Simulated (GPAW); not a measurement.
# A GW run on CaMg2Te3 (ordered alloy, started on the rocksalt lattice) (P-3m1) in GPAW, with inputs changed

Aim: change inputs of a GW run on CaMg2Te3 (ordered alloy, started on the rocksalt lattice) (P-3m1) and see what moves.

Method: PBE and many-body steps on it, plane waves, in GPAW 26.7.0.

The structure was built from a prototype and need not be the compound's stable phase.

## (1) Starting point

The structure is trigonal, space group P-3m1 (No. 164). The conventional cell has a = 4.327 Å, b = 4.327 Å, c = 10.590 Å, α = 90.00°, β = 90.00°, γ = 120.00°. Nearest to Mg lie 6 Te at 2.99 to 3.02 Å. Nearest to Te lie 6 Mg at 3.02 Å. Nearest to Te lie 3 Mg at 2.99 Å and 3 Ca at 3.17 Å. Ca has 6 Te at 3.17 Å nearest. Farther neighbours and most contacts between anions are not listed.

Coordinates:

```xyz
6
Lattice="4.3269 0.0000 0.0000 -2.1635 3.7472 0.0000 0.0000 0.0000 10.5901" Properties=species:S:1:pos:R:3 pbc="T T T"
Mg    2.1635    1.2491    6.9997
Te   -2.1635    3.7472    5.2950
Mg    0.0000    2.4981    3.5904
Te    2.1635    1.2491    1.9489
Ca   -2.1635    3.7472    0.0000
Te    0.0000    2.4981    8.6412
```

The structure was relaxed with PBE. The structure type comes from a generator and need not be one that this composition takes. The runs that relaxed it are not among those shown. Spin-orbit coupling is left out unless a step names it.

## (2) Base

This step: GPAW 26.7.0; G0W0 on PBE, plane waves, PAW.

Now the one-shot GW correction: screening in the RPA, then the self-energy of the levels asked for.

File run.py:

```python
import json
import numpy as np
from gpaw.mpi import world
from gpaw.response.g0w0 import G0W0

gw = G0W0('full.gpw',
    filename='gw',
    kpts=[0, 1],
    bands=(22, 26),
    ecut=30,
    nbands=64,
    integrate_gamma='WS',
    ppa=True)
gw.calculate()
res = {mode: {k: v for k, v in r.items() if k != 'sigma_eskwn'}
       for mode, r in gw.all_results.items()}

if world.rank == 0:
    with open('result.json', 'w') as f:
        json.dump(res, f, default=lambda x: x.tolist())
```

The run is started by

```
$ mpirun -n 4 gpaw python run.py
```

Numbers of over 12 decimals in the logs are rounded to 6 here.

Log:

```text
Using integrator: PointIntegrator
FrequencyGridDescriptor(from 0.000+0.000j to 0.000+27.211j eV, 2 points)
Nonperiodic BCs:  [False False False]
Using integrator: PointIntegrator
FrequencyGridDescriptor(from 0.000+0.000j to 0.000+27.211j eV, 2 points)
Nonperiodic BCs:  [False False False]
  ___  _ _ _
 |   || | | |
 | | || | | |
 |__ ||_____|
 |___|

BZ k-points: Symmetries present (total): 12

  [... matrices ...]
9 k-points: 3 x 3 x 1 Monkhorst-Pack grid
3 k-points in the irreducible part of the Brillouin zone
       k-points in crystal coordinates                weights
   0:     0.00000000    0.00000000    0.00000000          1/9
   1:     0.33333333    0.00000000    0.00000000          6/9
   2:     0.33333333    0.33333333    0.00000000          2/9

Distributing spins, k-points and bands (1 x 2 x 4) over 4 processes
Number of blocks: 1

Quasi particle states:
k-points (IBZ indices): [0, 1]
Band range: (22, 26)
  [... matrices ...]
Computational parameters:
Plane wave cut-off: 30 eV
Number of bands: 64
Coulomb cutoff: None
Broadening: 0.1 eV

fxc modes: GW
Kernel: RPA
Using Godby-Needs plasmon-pole approximation:
  Fitting energy: i*E0, E0 = 1.000 Hartree
Summing all q:

Calculating screened Coulomb potential
No Coulomb truncation
FrequencyGridDescriptor(from 0.000+0.000j to 0.000+27.211j eV, 2 points)
Removing empty qpoint cache files...

Calculating chi0 body with:
    Ground state adapter containing:
    Number of spins: 1
    Number of kpoints: 9
    Number of irreducible kpoints: 3
    Number of completely occupied states: 24
    Number of partially occupied states: 24
    Occupied states memory: 11.390625 M / cpu

    Linear response parametrization:
    q_c: [0.0, 0.0, 0.0]
    Number of frequency points: 2
    Planewave cutoff: 30.0
    Number of bands: 64
    Number of planewaves: 51
    Broadening (eta): 1e-06
    comm.size: 4
    kncomm.size: 4
    blockcomm.size: 1

    Memory estimate of potentially large arrays:
        chi0_wGG: 0.079376 M / cpu
Integrating chi0 body.

Symmetries of q_c:
    Direct symmetries (Uq -> q): 12
    Indirect symmetries (TUq -> q): 0
In total 12 allowed symmetries.

  [... matrices ...]
3 groups of equivalent kpoints. 66.666667% reduction.

Integral kind: response function
Integrating chi0 head and wings.

Symmetries of q_c:
    Direct symmetries (Uq -> q): 12
    Indirect symmetries (TUq -> q): 0
In total 12 allowed symmetries.

  [... matrices ...]
3 groups of equivalent kpoints. 66.666667% reduction.

Integral kind: response function wings

Calculating chi0 body with:
    Ground state adapter containing:
    Number of spins: 1
    Number of kpoints: 9
    Number of irreducible kpoints: 3
    Number of completely occupied states: 24
    Number of partially occupied states: 24
    Occupied states memory: 11.390625 M / cpu

[... the further q-points ...]

Results:
f:      Occupation numbers
eps:     KS-eigenvalues [eV]
vxc:     KS vxc [eV]
exx:     Exact exchange [eV]
sigma:   Self-energies [eV]
dsigma:  Self-energy derivatives
Z:       Renormalization factors
qp:      QP-energies [eV]

k-point 0 (0): (0.000, 0.000, 0.000)                GW
band       f     eps     vxc     exx   sigma  dsigma       Z      qp
                                                                   GW
  22   1.000   4.528 -13.787 -15.851   2.386  -0.250   0.800   4.785
  23   1.000   4.637 -13.897 -15.795   2.286  -0.248   0.801   4.948
  24   0.000   6.714 -11.900  -7.417  -3.152  -0.239   0.807   7.788
  25   0.000   7.506 -11.405  -6.483  -3.370  -0.243   0.805   8.754

k-point 1 (1): (0.333, 0.000, 0.000)                GW
band       f     eps     vxc     exx   sigma  dsigma       Z      qp
                                                                   GW
  22   1.000   3.841 -12.982 -15.011   2.274  -0.257   0.795   4.035
  23   1.000   4.071 -13.264 -15.462   2.407  -0.256   0.796   4.237
  24   0.000   6.368 -10.298  -6.410  -2.847  -0.243   0.804   7.205
  25   0.000   6.973 -11.183  -6.019  -3.491  -0.251   0.799   8.310
```

The job ended after 9.2 s (4 MPI ranks of Arm Neoverse V1, shared host; peak memory 1.4 GiB).

Numbers from this step:

```yaml
g0w0_gap_on_the_points_computed: 2.257 eV
least_direct_g0w0_gap_on_the_computed_points: 2.840 eV
z_at_the_valence_top: 0.8013
z_at_the_conduction_bottom: 0.8045
starting_gap_on_the_mesh: 1.730 eV
k_of_the_valence_top: 0, 0, 0
k_of_the_conduction_bottom: 0.3333, 0, 0
```

The gap on the mesh goes from 1.73 eV to 2.26 eV, a correction of +0.53 eV.

## (3) Low response cutoff

Changes to run.py since step 2:

```diff
@@ -9,4 +9,4 @@
     bands=(22, 26),
-    ecut=30,
-    nbands=64,
+    ecut=10,
+    nbands=98,
     integrate_gamma='WS',
```

The run is started by

```
$ mpirun -n 4 gpaw python run.py
```

Log:

```text
Using integrator: PointIntegrator
FrequencyGridDescriptor(from 0.000+0.000j to 0.000+27.211j eV, 2 points)
Nonperiodic BCs:  [False False False]
Using integrator: PointIntegrator
FrequencyGridDescriptor(from 0.000+0.000j to 0.000+27.211j eV, 2 points)
Nonperiodic BCs:  [False False False]
  ___  _ _ _
 |   || | | |
 | | || | | |
 |__ ||_____|
 |___|

BZ k-points: Symmetries present (total): 12

  [... matrices ...]
9 k-points: 3 x 3 x 1 Monkhorst-Pack grid
3 k-points in the irreducible part of the Brillouin zone
       k-points in crystal coordinates                weights
   0:     0.00000000    0.00000000    0.00000000          1/9
   1:     0.33333333    0.00000000    0.00000000          6/9
   2:     0.33333333    0.33333333    0.00000000          2/9

Distributing spins, k-points and bands (1 x 2 x 4) over 4 processes
Number of blocks: 1

Quasi particle states:
k-points (IBZ indices): [0, 1]
Band range: (22, 26)
  [... matrices ...]
Computational parameters:
Plane wave cut-off: 10 eV
Number of bands: 98
Coulomb cutoff: None
Broadening: 0.1 eV

fxc modes: GW
Kernel: RPA
Using Godby-Needs plasmon-pole approximation:
  Fitting energy: i*E0, E0 = 1.000 Hartree
Summing all q:

Calculating screened Coulomb potential
No Coulomb truncation
FrequencyGridDescriptor(from 0.000+0.000j to 0.000+27.211j eV, 2 points)
Removing empty qpoint cache files...

Calculating chi0 body with:
    Ground state adapter containing:
    Number of spins: 1
    Number of kpoints: 9
    Number of irreducible kpoints: 3
    Number of completely occupied states: 24
    Number of partially occupied states: 24
    Occupied states memory: 11.390625 M / cpu

    Linear response parametrization:
    q_c: [0.0, 0.0, 0.0]
    Number of frequency points: 2
    Planewave cutoff: 10.0
    Number of bands: 98
    Number of planewaves: 5
    Broadening (eta): 1e-06
    comm.size: 4
    kncomm.size: 4
    blockcomm.size: 1

    Memory estimate of potentially large arrays:
        chi0_wGG: 0.000762939 M / cpu
Integrating chi0 body.

Symmetries of q_c:
    Direct symmetries (Uq -> q): 12
    Indirect symmetries (TUq -> q): 0
In total 12 allowed symmetries.

  [... matrices ...]
3 groups of equivalent kpoints. 66.666667% reduction.

Integral kind: response function
Integrating chi0 head and wings.

Symmetries of q_c:
    Direct symmetries (Uq -> q): 12
    Indirect symmetries (TUq -> q): 0
In total 12 allowed symmetries.

  [... matrices ...]
3 groups of equivalent kpoints. 66.666667% reduction.

Integral kind: response function wings

Calculating chi0 body with:
    Ground state adapter containing:
    Number of spins: 1
    Number of kpoints: 9
    Number of irreducible kpoints: 3
    Number of completely occupied states: 24
    Number of partially occupied states: 24
    Occupied states memory: 11.390625 M / cpu

[... the further q-points ...]

Results:
f:      Occupation numbers
eps:     KS-eigenvalues [eV]
vxc:     KS vxc [eV]
exx:     Exact exchange [eV]
sigma:   Self-energies [eV]
dsigma:  Self-energy derivatives
Z:       Renormalization factors
qp:      QP-energies [eV]

k-point 0 (0): (0.000, 0.000, 0.000)                GW
band       f     eps     vxc     exx   sigma  dsigma       Z      qp
                                                                   GW
  22   1.000   4.528 -13.787 -15.851   2.207  -0.222   0.819   4.645
  23   1.000   4.637 -13.897 -15.795   2.093  -0.221   0.819   4.796
  24   0.000   6.714 -11.900  -7.417  -3.239  -0.224   0.817   7.729
[...]
k-point 1 (1): (0.333, 0.000, 0.000)                GW
band       f     eps     vxc     exx   sigma  dsigma       Z      qp
                                                                   GW
[...]
24   0.000   6.368 -10.298  -6.410  -2.953  -0.227   0.815   7.129
  25   0.000   6.973 -11.183  -6.019  -3.563  -0.237   0.809   8.268
```

Wall time 12 s (4 MPI ranks); peak memory 1.5 GiB.

This step gave:

* G0W0 gap on the points computed: 2.333 eV
* least direct G0W0 gap on the computed points: 2.933 eV
* Z at the valence top: 0.8190
* Z at the conduction bottom: 0.8147
* starting gap on the mesh: 1.730 eV
* k of the valence top: 0, 0, 0
* k of the conduction bottom: 0.3333, 0, 0

## (4) Unknown treatment of q = 0

Changes to run.py since step 3:

```diff
@@ -9,5 +9,5 @@
     bands=(22, 26),
-    ecut=10,
+    ecut=40,
     nbands=98,
-    integrate_gamma='WS',
+    integrate_gamma='analytic',
     ppa=True)
```

The run is started by

```
$ mpirun -n 4 gpaw python run.py
```

Log:

```text

--- the script ended with ---
KeyError: 'analytic'
```

Elapsed: 12 s, on 4 MPI ranks; peak memory 0.48 GiB.

The run stopped with an error after 12 s.

The fault put into this input: unknown treatment of q = 0.

## (5) The runs together

Times are wall times on 4 MPI ranks of Arm Neoverse V1, shared host, good to a factor of about two.

```csv
run,mesh,bands,screening cutoff (eV),DFT gap (eV),gap on the mesh (eV),direct (eV),time
base,3×3×1,64,30,1.730,2.257,2.840,9.2 s
low response cutoff,3×3×1,98,10,1.730,2.333,2.933,12 s
```

## (6) Summary of results

| Property | Result |
| --- | --- |
| base | 2.257 eV |
| low response cutoff | 2.333 eV |
| known limits | not at the basis limit; no spin-orbit coupling; coarse k mesh |

What this shows: Low response cutoff: +0.076 eV against base (keys changed: ecut_chi and nbands; the shift is their joint effect). Bands and cutoff are finite, so the gap is not at the basis limit. The miss can reach some tenths of an eV and take either sign; the mesh is an error of its own. These stock PAW sets were not made for GW; the filled d or f shell of Te lies in the frozen core, which bears on start and correction. In the G0W0 runs levels were corrected at 2 k points alone, so a gap called «on the mesh» is the least over those, and an edge elsewhere would be missed. A denser mesh or path gives a starting gap of 1.06 eV: the GW mesh misses a band edge, so its gaps are not the fundamental one. The 3×3×1 mesh is coarse for this cell, which bears on the long-range parts of exchange and screening. The many-body steps are scalar-relativistic: spin-orbit coupling is not in them.

[Paths, hosts, dates, memory and timing lines, banners, echoed tables and standing remarks are left out of the program output.]

[Logs are printed without paths, hosts, clocks, repeated set-up lines and the standing remarks that a program may print on its own settings, such as how far it seeks lower states.]

[Runs of the session that timed out or met a known fault of the program may be left out.]

[Hosts, paths, dates, database ids (printed as entryN), source tags and the programs' standing remarks are cut or masked in the printed files.]
